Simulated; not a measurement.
# Scatterers in a linear Cu chain, part 4 of 5

Aim: how strongly do single defects scatter electrons in this chain?

DFT PBE, plane waves, PAW; relaxation of a chain's period (the session's first sound run).

So far, conductance of the junction (G₀): step 4 (transmission between the leads, 13 atoms, spin none) 1.00; step 7 (linear Cu chain, one Cu replaced by Tl, defect one Cu replaced …) 0.987.

### 9. Relaxing the junction, 15 atoms, spin collinear, defect OO set into the chain

This step: DFT PBE, plane waves, PAW; relaxation of a junction in a chain, ends held.

System of this step: linear Cu chain, OO set into the chain. The cell holds 15 atoms: 13 Cu and 2 O. Its edges and angles: a = 7.500 Å, b = 7.500 Å, c = 32.540 Å, α = 90.0°, β = 90.0°, γ = 90.0°. Regions: held atoms, 7 atoms (7 Cu); free atoms, 8 atoms (6 Cu and 2 O). Vacuum lies along a and b. The structure's axis is c.

8 atoms at the defect are free to relax, while 7 stay where the perfect chain has them, so that the ends still repeat as a lead.

File input.yaml:

```yaml
crystal:
  lattice:
    - [7.5, 0.0, 0.0]
    - [0.0, 7.5, 0.0]
    - [0.0, 0.0, 32.5397504673]
  atoms:
    - { symbol: Cu, position: [0.5, 0.5, 0.0] }
    - { symbol: Cu, position: [0.5, 0.5, 0.070760673] }
    - { symbol: Cu, position: [0.5, 0.5, 0.141521347] }
    - { symbol: Cu, position: [0.5, 0.5, 0.21228202] }
    - { symbol: Cu, position: [0.5, 0.5, 0.283042693] }
    - { symbol: Cu, position: [0.5, 0.5, 0.353803366] }
    - { symbol: Cu, position: [0.5, 0.5, 0.42456404] }
    - { symbol: Cu, position: [0.5, 0.5, 0.57543596] }
    - { symbol: Cu, position: [0.5, 0.5, 0.646196634] }
    - { symbol: Cu, position: [0.5, 0.5, 0.716957307] }
    - { symbol: Cu, position: [0.5, 0.5, 0.78771798] }
    - { symbol: Cu, position: [0.5, 0.5, 0.858478653] }
    - { symbol: Cu, position: [0.5, 0.5, 0.929239327] }
    - { symbol: O, position: [0.52, 0.5, 0.48237026], spin: 0.3 }
    - { symbol: O, position: [0.48, 0.5, 0.522321397], spin: 0.3 }
magnetization:
  spin_polarized: true
kpoints:
  mp_grid: { grid: [1, 1, 2] }
scf:
  occupations: { method: fermi_dirac, width: 0.05 }
hamiltonian:
  xc: pbe
relax:
  constraints: [{ sites: [0, 1, 2, 3, 10, 11, 12] }]
  f_tol: 0.03
  max_steps: 40
```

Run with:

```console
$ dft run input.yaml --threads 4 --pin off --max-ram 8192MiB --backend cpu --events-out ev --progress --plain --runs-dir out
```

Numbers of over 12 decimals in the logs are rounded to 6 here.

The log of the run:

```text
[...]
Crystal: 15 atoms, lattice volume = 1830.361 Å³
Basis set: ecut = 420 eV, 35781 PW (Γ), exchange–correlation on 108×108×450 points (8 copies of the dense FFT grid, shifted against one another)
Bands: 156, of which v1, the nominal top of the filled ones, is band 130 counted from 1 (129 counted from 0)
Symmetry: 2 space group operations
[...]
k-points: 2
[...]
Starting moments: Σ|m| = 0.6 μB on 2 of 15 sites
[...]
SCF iter   1: F=—  HF=-87237.542940 eV  |F-HF|=—  |Δ(HF+E_count)|=         —  Δρ=3.16e-2 (↑2.88e-2 ↓3.16e-2)  dr2=5.07e1  dr2_m=1.42e-1  M=0.201 μB ∫|m|=0.279 μB  β_m=0.30  ethr=3.10e-3  ⟨swp⟩=8.0  Hψ=2781  notcnv=0  defer=6
[...]
SCF iter  26: F=-87231.701674 eV  HF=-87231.701679 eV  |F-HF|=5.07e-6  |Δ(HF+E_count)|=   2.00e-6  Δρ=1.14e-5 (↑9.06e-6 ↓1.14e-5)  dr2=6.71e-6  dr2_m=6.20e-7  M=2.215 μB ∫|m|=2.339 μB  ethr=8.69e-9  ⟨swp⟩=2.0  Hψ=1666  notcnv=0
SCF 1 converged in 26 iterations: F = -87231.701674 eV  dr2 = 6.71e-6
[...]
relax step   1: F+E_penalty+E_count = -87231.70167355 eV  Δ(F+E_penalty+E_count) = +0.000e0 eV  max|allowed force component| = 1.999e0 eV/Å  Δτ_max = 0.0000 Å  (26 SCF iters, dr2 threshold 2.25e-5 eV, accepted)
[...]
Starting moments: Σ|m| = 0.6 μB on 2 of 15 sites; this step starts from the density that it was given
[...]
SCF iter  15: F=-87231.788100 eV  HF=-87231.788101 eV  |F-HF|=1.84e-6  |Δ(HF+E_count)|=   4.32e-6  Δρ=1.65e-5 (↑1.61e-5 ↓1.65e-5)  dr2=1.58e-5  dr2_m=2.80e-6  M=2.158 μB ∫|m|=2.287 μB  ethr=3.86e-8  ⟨swp⟩=2.0  Hψ=1210  notcnv=0
SCF 2 converged in 15 iterations: F = -87231.788100 eV  dr2 = 1.58e-5
relax step   2: F+E_penalty+E_count = -87231.78809960 eV  Δ(F+E_penalty+E_count) = -8.643e-2 eV  max|allowed force component| = 1.499e0 eV/Å  Δτ_max = 0.0622 Å  (15 SCF iters, dr2 threshold 1.00e-4 eV, accepted)
SCF iter   1: F=—  HF=-87232.060079 eV  |F-HF|=—  |Δ(HF+E_count)|=         —  Δρ=6.07e-3 (↑5.88e-3 ↓6.07e-3)  dr2=1.22e0  dr2_m=2.00e-1  M=1.843 μB ∫|m|=2.026 μB  β_m=0.30  ethr=2.22e-3  ⟨swp⟩=5.5  Hψ=1909  notcnv=0  defer=28
[...]
SCF iter  15: F=-87232.066994 eV  HF=-87232.067003 eV  |F-HF|=9.04e-6  |Δ(HF+E_count)|=   8.54e-6  Δρ=2.31e-5 (↑1.26e-5 ↓2.31e-5)  dr2=1.14e-5  dr2_m=2.66e-6  M=1.770 μB ∫|m|=1.989 μB  ethr=7.78e-9  ⟨swp⟩=1.0  Hψ=1507  notcnv=0
SCF 3 converged in 15 iterations: F = -87232.066994 eV  dr2 = 1.14e-5
[...]
relax step   3: F+E_penalty+E_count = -87232.06699381 eV  Δ(F+E_penalty+E_count) = -2.789e-1 eV  max|allowed force component| = 1.022e0 eV/Å  Δτ_max = 0.1949 Å  (15 SCF iters, dr2 threshold 1.00e-4 eV, accepted)
[...]
relax step   4: F+E_penalty+E_count = -87232.30785007 eV  Δ(F+E_penalty+E_count) = -2.409e-1 eV  max|allowed force component| = 1.055e0 eV/Å  Δτ_max = 0.1945 Å  (14 SCF iters, dr2 threshold 1.00e-4 eV, accepted)
[...]
relax step   5: F+E_penalty+E_count = -87232.44721194 eV  Δ(F+E_penalty+E_count) = -1.394e-1 eV  max|allowed force component| = 3.052e-1 eV/Å  Δτ_max = 0.2000 Å  (13 SCF iters, dr2 threshold 1.00e-4 eV, accepted)
[...]
relax step   6: F+E_penalty+E_count = -87232.51909939 eV  Δ(F+E_penalty+E_count) = -7.189e-2 eV  max|allowed force component| = 2.518e-1 eV/Å  Δτ_max = 0.1950 Å  (15 SCF iters, dr2 threshold 7.80e-6 eV, accepted)
[...]
relax step   7: F+E_penalty+E_count = -87232.52479311 eV  Δ(F+E_penalty+E_count) = -5.694e-3 eV  max|allowed force component| = 9.983e-2 eV/Å  Δτ_max = 0.1294 Å  (13 SCF iters, dr2 threshold 5.31e-6 eV, accepted)
[...]
relax step   8: F+E_penalty+E_count = -87232.52701740 eV  Δ(F+E_penalty+E_count) = -2.224e-3 eV  max|allowed force component| = 9.671e-3 eV/Å  Δτ_max = 0.0465 Å  (11 SCF iters, dr2 threshold 1.57e-6 eV, accepted)
[...]
SCF iter   6: F=-87232.527018 eV  HF=-87232.527018 eV  |F-HF|=1.31e-8  |Δ(HF+E_count)|=    0.00e0  Δρ=4.88e-7 (↑4.88e-7 ↓4.73e-7)  dr2=1.50e-8  dr2_m=3.98e-10  M=1.143 μB ∫|m|=1.379 μB  ethr=1.90e-11  ⟨swp⟩=2.0  Hψ=1649  notcnv=0
SCF 9 converged in 6 iterations: F = -87232.527018 eV  dr2 = 1.50e-8
relax step   9: F+E_penalty+E_count = -87232.52701804 eV  Δ(F+E_penalty+E_count) = -6.402e-7 eV  max|allowed force component| = 9.617e-3 eV/Å  Δτ_max = 0.0000 Å  (6 SCF iters, accepted)
SCF converged after 6 iterations
Magnetization: 1.1433 μB (130.0717 up, 128.9283 down)
Absolute magnetization: 1.3836 μB (∫|ρ↑−ρ↓|, with the PAW one-centre terms)
[...]
Per-site moments (μB) at R_I (Å): [(-0.00386525, 0.949796), (-0.00141596, 0.949796), (-0.00617968, 0.949796), (0.00132937, 0.949796), (0.000369725, 1.011340), (0.023331, 0.985196), (0.143387, 0.777363), (0.143247, 0.777169), (0.023150, 0.984491), (0.000502705, 1.010200), (0.00128488, 0.949796), (-0.00620273, 0.949796), (-0.00139093, 0.949796), (0.274219, 0.552617), (0.274130, 0.552617)]
Free energy (F): -87232.527018 eV
[...]
Internal energy: -87232.375009 eV  (E = F + TS)
E sigma→0 (E₀):  -87232.451013 eV
Entropy (-TS):   -0.152009 eV (-10.134 meV/atom)
Fermi energy:    -3.295490 eV
[...]
--- Forces (eV/Å), atoms counted from 1 ---
  atom   1  Cu     0.00002428     0.00000000    -0.00000531
  atom   2  Cu     0.02337306     0.00000000     0.00613050
  atom   3  Cu     0.04482630     0.00000000     0.00899653
  atom   4  Cu    -0.06781771     0.00000000     0.62370338
  atom   5  Cu     0.00149653     0.00000000     0.00610772
  atom   6  Cu     0.00496507     0.00000000     0.00645686
  atom   7  Cu    -0.00961715     0.00000000    -0.00445548
  atom   8  Cu     0.00792326     0.00000000     0.00327120
  atom   9  Cu    -0.00383718     0.00000000    -0.00701967
  atom  10  Cu    -0.00235630     0.00000000    -0.00310641
  atom  11  Cu     0.06977230     0.00000000    -0.62128868
  atom  12  Cu    -0.04509824     0.00000000    -0.00881480
  atom  13  Cu    -0.02358664     0.00000000    -0.00604582
  atom  14  O      0.00490256     0.00000000    -0.00043978
  atom  15  O     -0.00496556     0.00000000    -0.00349256
  max |Σ_I F_I| component: 4.59e-6 eV/Å
--- Relaxed structure (9 steps of the walk, 9 accepted, 0 SCFs on fresh bases) ---
  F+E_penalty+E_count = -87232.52701804 eV   max|allowed force component| = 9.617e-3 eV/Å
  atoms:
    - { symbol: Cu, position: [0.5, 0.5, 0.0] }
    - { symbol: Cu, position: [0.5, 0.5, 0.070760673] }
    - { symbol: Cu, position: [0.5, 0.5, 0.141521347] }
    - { symbol: Cu, position: [0.5, 0.5, 0.212282] }
    - { symbol: Cu, position: [0.547084, 0.5, 0.286842] }
    - { symbol: Cu, position: [0.438329, 0.5, 0.357919] }
    - { symbol: Cu, position: [0.523099, 0.5, 0.428668] }
    - { symbol: Cu, position: [0.478560, 0.5, 0.571682] }
    - { symbol: Cu, position: [0.563469, 0.5, 0.642369] }
    - { symbol: Cu, position: [0.453007, 0.5, 0.713192] }
    - { symbol: Cu, position: [0.5, 0.5, 0.78771798] }
    - { symbol: Cu, position: [0.5, 0.5, 0.858478653] }
    - { symbol: Cu, position: [0.5, 0.5, 0.929239] }
    - { symbol: O, position: [0.564660, 0.5, 0.485785] }
    - { symbol: O, position: [0.436996, 0.5, 0.514580] }
```

Run time: 4.3 min. Hardware: 4 threads of Arm Neoverse V1, shared host; peak memory 4.3 GiB; 17 min of CPU time.

Step by step:

```csv
step,energy less that of the first step (eV),largest force component (eV/Å)
1,0.0000,1.9992
2,-0.0864,1.4994
3,-0.3653,1.0218
4,-0.6062,1.0547
5,-0.7455,0.3052
6,-0.8174,0.2518
7,-0.8231,0.0998
8,-0.8253,0.0097
9,-0.8253,0.0096
```

Forces are held to the 2 operations that the run works with; a distortion that breaks them can't arise in this run.

The atoms that moved most (Å):

```csv
atom,dx,dy,dz,length
Cu9,0.476,0.000,-0.125,0.492
Cu6,-0.463,0.000,0.134,0.482
O15,-0.323,0.000,-0.252,0.409
Cu5,0.353,0.000,0.124,0.374
Cu10,-0.352,0.000,-0.123,0.373
O14,0.335,0.000,0.111,0.353
Cu7,0.173,0.000,0.134,0.219
Cu8,-0.161,0.000,-0.122,0.202
```

Numbers from this step:

```yaml
energy_at_zero_smearing: -87232.4510 eV
total_moment: 1.143 μB
absolute_moment: 1.384 μB
```

Site moment by atom:

```csv
atom,site moment (μB)
Cu1,-0.004
Cu2,-0.001
Cu3,-0.006
Cu4,0.001
Cu5,0.000
Cu6,0.023
Cu7,0.143
Cu8,0.143
Cu9,0.023
Cu10,0.001
Cu11,0.001
Cu12,-0.006
Cu13,-0.001
O14,0.274
O15,0.274
```

The largest force component on a free atom ends at 0.010 eV/Å, under the limit of 0.03. The first O ends nearest to O at 1.34 Å and Cu at 1.88 Å; its sphere holds +0.27 μB. 2 atoms of the wire itself, hydrogen apart, moved by over 0.45 Å, up to 0.49 Å.

### 10. The open system, 15 atoms, spin collinear

This step: DFT PBE, plane waves, PAW; transmission of a junction in a chain.

The transmission is computed for this geometry, now with spin, unlike the transmission run before, since moments are present or seeded here.

File input.yaml:

```yaml
crystal:
  lattice:
    - [7.5, 0.0, 0.0]
    - [0.0, 7.5, 0.0]
    - [0.0, 0.0, 32.5397504673]
  atoms:
    - { symbol: Cu, position: [0.5, 0.5, 0.0] }
    - { symbol: Cu, position: [0.5, 0.5, 0.070760673] }
    - { symbol: Cu, position: [0.5, 0.5, 0.141521347] }
    - { symbol: Cu, position: [0.5, 0.5, 0.21228202] }
    - { symbol: Cu, position: [0.5470843385, 0.5, 0.2868421523] }
    - { symbol: Cu, position: [0.4383286624, 0.5, 0.3579186591] }
    - { symbol: Cu, position: [0.5230988338, 0.5, 0.428668391], spin: 0.22 }
    - { symbol: Cu, position: [0.4785597096, 0.5, 0.5716822031], spin: 0.22 }
    - { symbol: Cu, position: [0.5634690806, 0.5, 0.642368534] }
    - { symbol: Cu, position: [0.4530073354, 0.5, 0.7131921562] }
    - { symbol: Cu, position: [0.5, 0.5, 0.78771798] }
    - { symbol: Cu, position: [0.5, 0.5, 0.858478653] }
    - { symbol: Cu, position: [0.5, 0.5, 0.929239327] }
    - { symbol: O, position: [0.5646600758, 0.5, 0.4857849473], spin: 0.42 }
    - { symbol: O, position: [0.4369960431, 0.5, 0.5145804258], spin: 0.42 }
magnetization:
  spin_polarized: true
kpoints:
  mp_grid: { grid: [1, 1, 4] }
scf:
  occupations: { method: fermi_dirac, width: 0.05 }
hamiltonian:
  xc: pbe
output:
  transmission:
    e_range: [-2, 2]
    de: 0.035
    kmesh: [1, 1]
    reduced_basis: true
    leads: [[12, 0]]
  dos: { projected: true, e_range: [-4, 3] }
  write_potential: true
  write_density: true
  volumetric_format: npy
```

The log of the run:

```text
[...]
Crystal: 15 atoms, lattice volume = 1830.361 Å³
Basis set: ecut = 420 eV, 35781 PW (Γ)
Bands: 157, of which v1, the nominal top of the filled ones, is band 130 counted from 1 (129 counted from 0)
Symmetry: 2 space group operations
[...]
k-points: 3 of 4 (time reversal used)
[...]
Starting moments: Σ|m| = 1.28 μB on 4 of 15 sites
[...]
SCF iter   1: F=—  HF=-87238.066374 eV  |F-HF|=—  |Δ(HF+E_count)|=         —  Δρ=3.02e-2 (↑2.68e-2 ↓3.02e-2)  dr2=4.64e1  dr2_m=2.91e-1  M=0.571 μB ∫|m|=0.741 μB  β_m=0.30  ethr=3.10e-3  ⟨swp⟩=7.8  Hψ=4168  notcnv=0  defer=21
[...]
SCF iter  28: F=-87232.528256 eV  HF=-87232.528256 eV  |F-HF|=4.50e-8  |Δ(HF+E_count)|=   2.48e-8  Δρ=1.03e-6 (↑1.03e-6 ↓9.72e-7)  dr2=6.07e-8  dr2_m=2.10e-9  M=1.191 μB ∫|m|=1.408 μB  ethr=2.35e-11  ⟨swp⟩=3.0  Hψ=2041  notcnv=0
SCF 1 converged in 28 iterations: F = -87232.528256 eV  dr2 = 6.07e-8
[...]
transmission: 82 of 492 steps passed
transmission: 123 of 492 steps passed
[...]
transmission: 492 of 492 steps passed
[...]
SCF converged after 28 iterations
Magnetization: 1.1911 μB (130.0955 up, 128.9045 down)
Absolute magnetization: 1.4128 μB (∫|ρ↑−ρ↓|, with the PAW one-centre terms)
[...]
Per-site moments (μB) at R_I (Å): [(-0.00210572, 0.949796), (-0.000922248, 0.949796), (-0.00551277, 0.949796), (0.00161544, 0.949796), (0.00127484, 1.011340), (0.025213, 0.985196), (0.145950, 0.777363), (0.145805, 0.777169), (0.025017, 0.984491), (0.00140135, 1.010200), (0.00156082, 0.949796), (-0.00555032, 0.949796), (-0.000902671, 0.949796), (0.277181, 0.552617), (0.277087, 0.552617)]
Free energy (F): -87232.528256 eV
[...]
Internal energy: -87232.381094 eV  (E = F + TS)
E sigma→0 (E₀):  -87232.454675 eV
Entropy (-TS):   -0.147162 eV (-9.811 meV/atom)
Fermi energy:    -3.287558 eV
[...]
--- Band table (eV; the first three rows and the last of 6) ---
  k-point 0 ↑: bands = [... 126 lower, -3.5170, -3.4523, -3.4132, -3.3999, -3.2037, -2.7883, -2.0240, -1.3195, ... 23 higher]
  k-point 1 ↑: bands = [... 126 lower, -3.5079, -3.4527, -3.4133, -3.4005, -3.2485, -2.7491, -2.0570, -1.2814, ... 23 higher]
  k-point 2 ↑: bands = [... 126 lower, -3.4827, -3.4541, -3.4138, -3.4010, -3.2978, -2.7119, -2.0902, -1.2414, ... 23 higher]
  k-point 2 ↓: bands = [... 126 lower, -3.4150, -3.4011, -3.3745, -3.2836, -2.8833, -2.6593, -2.0769, -1.2122, ... 23 higher]
--- Transmission ---
  basis      : 497 plane waves across, 41 finite elements along
  points     : 1, standing for a mesh of 1 x 1
[...]
filled         : 62.2 meV over the level at which it is neutral
    channels       : 1.000000e0 up, 1.000000e0 down
[...]
junction   : crystal 0 to crystal 0, 0.45 to 30.69 Å
    transmission   : 1.647427e-1 up, 7.016592e-1 down
    error estimate : 7.425386e-6 up, 5.337012e-5 down from the reduction of the transverse basis, at the most 6.470619e-3 at -1.160000 eV
    conductance    : 5.8779e13 S/m² at 300 K (5.9551e13 on every other energy)
[...]
resistance     : 6.5406e-3 Ω µm² beyond half of each lead's own
```

Elapsed: 3.3 min, on 4 threads; peak memory 4.9 GiB; 12 min of CPU time.

Numbers from this step:

| Item | Value |
| --- | --- |
| energy at zero smearing | -87232.4547 eV |
| total moment | 1.191 μB |
| absolute moment | 1.413 μB |
| transmission at the energy nearest the Fermi level, spin up | 0.1647 |
| transmission at the energy nearest the Fermi level, spin down | 0.7017 |
| channels at the energy nearest the Fermi level, spin up | 1 |
| channels at the energy nearest the Fermi level, spin down | 1 |
| step of the lead's Hamiltonian | 27.3 meV |
| conductance of the junction | 0.4267 G₀ |

Transmission against energy, zero at the Fermi level:

```csv
energy (eV),spin up,spin down
-2.000,0.446,0.670
-1.895,0.356,0.420
-1.790,0.397,0.369
-1.685,0.619,0.485
-1.615,0.865,0.619
-1.510,0.444,0.885
-1.405,0.242,0.428
-1.300,0.218,0.220
-1.195,1.69,0.0692
-1.090,1.94,1.62
-1.055,1.71,1.67
-0.985,1.11,1.38
-0.915,1.20,0.651
-0.810,1.61,0.985
-0.775,1.77,1.61
-0.705,0.797,1.97
-0.600,1.59,1.54
-0.495,1.96,0.395
-0.425,1.68,0.887
-0.390,0.937,0.802
-0.285,0.381,1.01
-0.215,0.296,0.978
-0.110,0.230,0.832
-0.005,0.165,0.702
0.100,0.113,0.490
0.205,0.0819,0.329
0.310,0.0621,0.224
0.415,0.0490,0.157
0.485,0.0426,0.127
0.590,0.0353,0.0948
0.695,0.0300,0.0734
0.800,0.0261,0.0587
0.905,0.0231,0.0484
1.010,0.0210,0.0411
1.115,0.0194,0.0358
1.185,0.0187,0.0332
1.290,0.0180,0.0303
1.395,0.0177,0.0284
1.500,0.0178,0.0273
1.605,0.0185,0.0269
1.710,0.0196,0.0273
1.815,0.0214,0.0285
1.885,0.0231,0.0298
```

Table of open channels of the lead by energy, zero at the Fermi level:

```csv
energy (eV),spin up,spin down
-2.000,1,1
-1.790,1,1
-1.615,3,3
-1.405,3,3
-1.195,3,3
-0.985,4,4
-0.810,6,6
-0.600,6,6
-0.390,4,4
-0.215,4,4
-0.005,1,1
0.205,1,1
0.415,1,1
0.590,1,1
0.800,1,1
1.010,1,1
1.185,1,1
1.395,1,1
1.605,1,1
1.815,1,1
```

Projected DOS an atom over height of the atomic layer and energy from the Fermi level. Layers: Cu Cu Cu Cu Cu Cu Cu O O Cu Cu Cu Cu Cu Cu (hydrogen named only where alone); broadened by a Gaussian of 0.15 eV, since few k-points sample the long cell.

Values in states/eV, 22 rows by 15 columns, each cell a mean:
```
 0.5  0.2  0.1  0.4  0.3  0.0  0.3  0.1  0.1  0.3  0.0  0.3  0.4  0.1  0.2
 0.5  0.2  0.1  0.5  0.3  0.1  0.3  0.1  0.1  0.3  0.1  0.3  0.5  0.1  0.2
 0.1  0.1  0.1  0.1  0.1  0.0  0.1  0.1  0.1  0.1  0.0  0.1  0.1  0.1  0.1
 0.0  0.5  0.3  0.1  0.6  0.1  0.4  0.6  0.6  0.4  0.1  0.6  0.1  0.3  0.5
 0.1  0.4  0.3  0.1  0.4  0.2  0.5  1.0  1.0  0.5  0.2  0.4  0.1  0.3  0.4
 1.2  0.8  1.2  0.9  0.7  0.4  0.4  0.5  0.5  0.4  0.4  0.7  0.9  1.2  0.8
 3.5  3.8  3.7  4.9  3.4  1.4  0.7  0.5  0.5  0.7  1.4  3.3  4.9  3.7  3.8
 6.2  7.6  5.7 10.3  9.8  5.5  1.6  0.8  0.8  1.5  5.4  9.7 10.3  5.7  7.6
10.2 10.6  9.8 10.7 12.4 12.2  2.3  0.8  0.8  2.3 12.0 12.4 10.7  9.8 10.6
 8.5  7.7  9.0  6.0  6.8 10.1  3.8  0.5  0.5  3.8 10.2  6.8  6.0  9.0  7.6
 4.0  3.7  3.4  3.5  4.4  5.2 10.3  0.5  0.5 10.3  5.2  4.4  3.5  3.5  3.7
 3.1  2.3  3.5  2.8  2.4  3.2 10.6  0.3  0.4 10.7  3.2  2.5  2.9  3.5  2.3
 3.0  3.4  3.6  1.8  1.1  1.9  5.0  0.3  0.3  5.0  1.9  1.1  1.8  3.7  3.4
 1.6  1.4  1.1  0.7  0.5  1.2  2.4  0.3  0.3  2.4  1.2  0.6  0.7  1.1  1.4
 0.5  0.3  0.4  0.4  0.6  1.2  1.3  0.4  0.4  1.3  1.2  0.6  0.4  0.4  0.3
 0.5  0.3  0.3  0.5  0.9  1.2  1.6  0.9  0.9  1.6  1.2  0.9  0.5  0.3  0.3
 0.4  0.3  0.4  0.6  0.7  0.8  1.0  0.7  0.7  1.1  0.8  0.7  0.6  0.4  0.3
 0.3  0.6  1.0  0.8  0.4  0.3  0.4  0.3  0.3  0.4  0.3  0.4  0.8  1.0  0.6
 1.0  1.0  0.9  0.4  0.1  0.1  0.0  0.0  0.0  0.0  0.1  0.1  0.4  0.9  1.0
 0.5  0.5  0.3  0.1  0.0  0.0  0.0  0.0  0.0  0.0  0.0  0.0  0.1  0.3  0.5
 0.0  0.0  0.0  0.0  0.0  0.0  0.0  0.0  0.0  0.0  0.0  0.0  0.0  0.0  0.0
 0.0  0.0  0.0  0.0  0.0  0.0  0.0  0.0  0.0  0.0  0.0  0.0  0.0  0.0  0.0
```
Columns: height of the atomic layer (Å) from 0 to 30.2 (not evenly spaced); rows upwards: energy from the Fermi level (eV) from -3.98 to 1.47.

The conductance is 0.427 G₀, with 1 spin-up and 1 spin-down channels open in the lead. The lead's Hamiltonian steps by 27.3 meV, which the program calls too much for a lead. The largest term of the program's error estimate is 18 %.

[end of part 4 of 5]

[Logs are printed without paths, hosts, clocks, repeated set-up lines and the standing remarks that a program may print on its own settings, such as how far it seeks lower states.]

[Hosts, paths, dates, database ids (printed as entryN), source tags and the programs' standing remarks are cut or masked in the printed files.]
